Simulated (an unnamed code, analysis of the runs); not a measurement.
# Scatterers in a linear C chain, part 4 of 4

Aim: how strongly do single defects scatter electrons in this chain?

unnamed code; DFT PBEsol, plane waves, PAW; relaxation of a chain's period (the session's first sound run).

So far, conductance of the junction (G₀): step 5 (the open system, spin collinear, defect one C replaced by Ir) 1.75.

## Step 7: Transmission, spin none, defect one atom moved sideways, not relaxed

This step: DFT PBEsol, plane waves, PAW; transmission of a junction in a chain (unnamed code).

System of this step: linear C chain, one atom moved sideways, not relaxed. The cell holds 16 atoms: 16 C. Its edges and angles: a = 7.500 Å, b = 7.500 Å, c = 20.498 Å, α = 90.0°, β = 90.0°, γ = 90.0°. Regions: held atoms, 8 atoms (8 C); free atoms, 8 atoms (8 C). Vacuum lies along a and b. The structure's axis is c.

The transmission is computed for this geometry, without spin, unlike the transmission run before.

Input file input.yaml:

```yaml
crystal:
  lattice:
    - [7.5, 0.0, 0.0]
    - [0.0, 7.5, 0.0]
    - [0.0, 0.0, 20.4980740398]
  atoms:
    - { symbol: C, position: [0.5, 0.5, 0.0] }
    - { symbol: C, position: [0.5, 0.5, 0.0625] }
    - { symbol: C, position: [0.5, 0.5, 0.125] }
    - { symbol: C, position: [0.5, 0.5, 0.1875] }
    - { symbol: C, position: [0.5, 0.5, 0.25] }
    - { symbol: C, position: [0.5, 0.5, 0.3125] }
    - { symbol: C, position: [0.5, 0.5, 0.375] }
    - { symbol: C, position: [0.5, 0.5, 0.4375] }
    - { symbol: C, position: [0.66, 0.5, 0.5] }
    - { symbol: C, position: [0.5, 0.5, 0.5625] }
    - { symbol: C, position: [0.5, 0.5, 0.625] }
    - { symbol: C, position: [0.5, 0.5, 0.6875] }
    - { symbol: C, position: [0.5, 0.5, 0.75] }
    - { symbol: C, position: [0.5, 0.5, 0.8125] }
    - { symbol: C, position: [0.5, 0.5, 0.875] }
    - { symbol: C, position: [0.5, 0.5, 0.9375] }
kpoints:
  mp_grid: { grid: [1, 1, 6] }
scf:
  occupations: { method: fermi_dirac, width: 0.05 }
hamiltonian:
  xc: pbesol
output:
  transmission:
    e_range: [-2, 2]
    de: 0.035
    kmesh: [1, 1]
    reduced_basis: true
    leads: [[15, 0]]
  dos: { projected: true, e_range: [-4, 3] }
  write_potential: true
  write_density: true
  volumetric_format: npy
```

Started as:

```bash
> dft run input.yaml --threads 4 --pin off --max-ram 8192MiB --backend cpu --events-out ev --progress --plain --runs-dir out
```

Numbers of over 12 decimals in the logs are rounded to 6 here.

The program printed:

```text
[...]
Crystal: 16 atoms, lattice volume = 1153.017 Å³
Basis set: ecut = 420 eV, 22581 PW (Γ)
Bands: 48, of which v1, the nominal top of the filled ones, is band 32 counted from 1 (31 counted from 0)
Symmetry: 4 space group operations
[...]
k-points: 4 of 6
[...]
SCF iter   1: F=—  HF=-3923.419599 eV  |F-HF|=—  |Δ(HF+E_count)|=         —  Δρ=4.23e-3  dr2=3.68e-1  ethr=1.77e-3  ⟨swp⟩=13.8  Hψ=1348  notcnv=0  defer=15
[...]
SCF iter   9: F=-3923.404635 eV  HF=-3923.404635 eV  |F-HF|=6.77e-9  |Δ(HF+E_count)|=   7.44e-7  Δρ=2.02e-6  dr2=6.58e-8  ethr=1.56e-10  ⟨swp⟩=19.2  Hψ=1192  notcnv=0
SCF 1 converged in 9 iterations: F = -3923.404635 eV  dr2 = 6.58e-8
[...]
transmission: 26 of 156 steps passed
transmission: 52 of 156 steps passed
[...]
transmission: 156 of 156 steps passed
[...]
SCF converged after 9 iterations
Free energy (F): -3923.404635 eV
[...]
Internal energy: -3923.349554 eV  (E = F + TS)
E sigma→0 (E₀):  -3923.377094 eV
Entropy (-TS):   -0.055080 eV (-3.443 meV/atom)
Fermi energy:    -3.988215 eV
[...]
--- Band table (eV) ---
  k-point 0: bands = [... 28 lower, -5.9514, -5.5398, -4.8360, -3.9819, -3.7819, -3.6770, -2.6808, -1.7148, ... 12 higher]
  k-point 1: bands = [... 28 lower, -5.9127, -5.4174, -4.8780, -4.0945, -3.9400, -3.3541, -2.7042, -1.8565, ... 12 higher]
  k-point 2: bands = [... 28 lower, -5.8382, -5.1743, -4.9595, -4.4273, -3.8595, -2.9906, -2.7535, -2.1512, ... 12 higher]
  k-point 3: bands = [... 28 lower, -5.8008, -5.0005, -4.9959, -4.6312, -3.8200, -2.7798, -2.7493, -2.3771, ... 12 higher]
--- Transmission ---
  basis      : 497 plane waves across, 26 finite elements along
  points     : 1, standing for a mesh of 1 x 1
[...]
filled         : 64.6 meV over the level at which it is neutral
    channels       : 2.000000e0 a spin
[...]
junction   : crystal 0 to crystal 0, 0.11 to 19.33 Å
    transmission   : 9.892339e-1 a spin
    error estimate : 1.376576e-4 a spin from the reduction of the transverse basis, at the most 1.787273e-4 at -0.985000 eV
    conductance    : 1.3635e14 S/m² at 300 K (1.3636e14 on every other energy)
[...]
resistance     : 3.7043e-3 Ω µm² beyond half of each lead's own
```

Elapsed: 18 s, on 4 threads of Arm Neoverse V2, shared host; peak memory 1.2 GiB; 61 s of CPU time.

Numbers from this step:

| Quantity | Value |
| --- | --- |
| energy at zero smearing | -3923.3771 eV |
| transmission at the energy nearest the Fermi level, one spin | 0.9892 |
| step of the lead's Hamiltonian | 13.5 meV |
| conductance of the junction | 0.9899 G₀ |

The transmission, one spin by energy, zero at the Fermi level:

```tsv
energy (eV)	transmission, one spin
-2.00	0.398
-1.90	0.424
-1.79	0.453
-1.69	0.486
-1.58	0.522
-1.48	0.559
-1.37	0.598
-1.23	0.650
-1.12	0.689
-1.02	0.727
-0.92	0.763
-0.81	0.797
-0.70	0.829
-0.60	0.859
-0.49	0.887
-0.39	0.912
-0.28	0.936
-0.18	0.957
-0.07	0.977
-0.01	0.989
0.07	1.00
0.17	1.02
0.28	1.03
0.38	1.03
0.48	1.04
0.59	1.04
0.69	1.03
0.80	1.01
0.91	0.987
1.01	0.956
1.11	0.918
1.22	0.875
1.36	0.811
1.47	0.760
1.57	0.708
1.68	0.656
1.78	0.606
1.89	0.557
1.99	0.511
```

The open channels of the lead, one spin stays at 2 for energy from -2 to 1.99 eV.

Projected DOS an atom over height of the atomic layer and energy from the Fermi level. Layers: C C C C C C C C C C C C C C C C (hydrogen named only where alone); broadened by a Gaussian of 0.15 eV, since few k-points sample the long cell.

Ten even steps from '_' (0.02 states/eV) to '@' (1.07 states/eV), each cell a mean:
```
--__--..::::__==++==__::::..--__
--..--..::::..==##==..::::..--..
..__..____..__..++..__..____..__
________________==______________
__..__..__..__::++::__..__..__..
__++__++__++__##++##__++__++__++
__--__--__--__======__--__--__--
__..__..__..__..==..__..__..__..
........__..__..==..__..__......
==__==__--::::++==++::::--__==__
==__==..--::..++--++..::--..==__
::__::....::__------__::....::__
..............::--::............
__==....==__==--++--==__==....==
__==....==__--==::==--__==....==
__--....--__::======::__--....--
--....--..::----%%----::..--....
--....--__..----++----..__--....
++::::++::..++##%%##++..::++::::
--::..--::..--**%%**--..::--..::
__::--....----======----....--::
__++@@==..##@@##==##@@##..==@@++
```
Columns: height of the atomic layer (Å) from 0 to 19.2; rows upwards: energy from the Fermi level (eV) from -3.98 to 1.47.

The conductance is 0.990 G₀, with 2 channels a spin open in the lead. The lead's Hamiltonian steps by 13.5 meV, which the program lets pass, though it counts in the error estimate.

## Step 8: Landauer integrals

This step: Landauer integrals over the computed T(E), interpolated linearly between its energies (analysis of the runs above).

This step gave:

| Item | Value |
| --- | --- |
| conductance at 300 K, interpolated from T(E) | 0.9898 G₀ |
| thermopower at 300 K | -1.227 μV/K |
| Lorenz number over L0 | 0.9986 |

T(E) held rigid; rough near sharp steps of T(E). Table of conductance at 300 K by shift of the leads' level:

```tsv
shift of the leads' level (eV)	conductance at 300 K (G₀)
-1.6	0.515
-1.4	0.587
-1.2	0.661
-1.0	0.734
-0.8	0.800
-0.6	0.859
-0.4	0.909
-0.2	0.953
0.0	0.990
0.2	1.02
0.4	1.04
0.6	1.03
0.8	1.01
1.0	0.958
1.2	0.883
1.4	0.792
1.6	0.693
```

T(E) held rigid; rough near sharp steps of T(E). Thermopower at 300 K against shift of the leads' level:

```tsv
shift of the leads' level (eV)	thermopower at 300 K (μV/K)
-1.6	-4.89
-1.4	-4.62
-1.2	-4.11
-1.0	-3.48
-0.8	-2.87
-0.6	-2.33
-0.4	-1.89
-0.2	-1.55
0.0	-1.23
0.2	-0.848
0.4	-0.315
0.6	0.429
0.8	1.38
1.0	2.45
1.2	3.52
1.4	4.46
1.6	5.21
```

The two levels move by half the bias each and T(E) is held rigid. Table of current from the zero-bias T(E) by bias:

```tsv
bias (V)	current from the zero-bias T(E) (μA)
0.000	0
0.100	7.67
0.200	15.3
0.300	23.0
0.400	30.6
0.500	38.3
0.600	45.9
0.700	53.5
0.800	61.0
0.900	68.5
1.000	76.0
1.100	83.4
1.200	90.8
1.300	98.1
1.400	105
1.500	112
1.600	120
1.700	126
1.800	133
1.900	140
2.000	147
```

The thermopower is -1.23 μV/K. The Lorenz ratio is 1.00, where the Wiedemann-Franz law gives 1. Moving the level by up to 0.1 eV either way gives -1.4 to -1.1 μV/K.

## Step 9: Results

```yaml
conductance_of_the_perfect_wire: 2.00 G₀
conductance_one_c_replaced_by_ir: 1.75 G₀
thermopower_one_c_replaced_by_ir: 0.683 μV/K
conductance_one_atom_moved_sideways_not_relaxed: 0.990 G₀
thermopower_one_atom_moved_sideways_not_relaxed: -1.23 μV/K
```

The lowest conductance comes with one atom moved sideways, not relaxed (0.990 G₀) and the highest with one C replaced by Ir (1.75 G₀). With one C replaced by Ir, 88 % of the conductance of that run's own lead (2.00 G₀) is left, so it scatters little at the Fermi level. With one atom moved sideways, not relaxed, 49 % of the conductance of that run's own lead (2.00 G₀) is left. Transport is coherent and elastic here: the atoms are frozen, so scattering by vibrations plays no part. The free region is short: held atoms still bear up to 0.5 eV/Å after a relaxation. Spin-orbit coupling is left out, which matters for the bands of heavy atoms. No search over magnetic orders was made; another may lie lower. In 1 run the program finds the step of the lead's Hamiltonian too large, so longer leads may change the transmission. The lead's cell of one atom keeps the chain straight and evenly spaced; a zigzag or dimerised form may lie lower.

[Logs are printed without paths, hosts, clocks, repeated set-up lines and the standing remarks that a program may print on its own settings, such as how far it seeks lower states.]

[Hosts, paths, dates, database ids (printed as entryN), source tags and the programs' standing remarks are cut or masked in the printed files.]
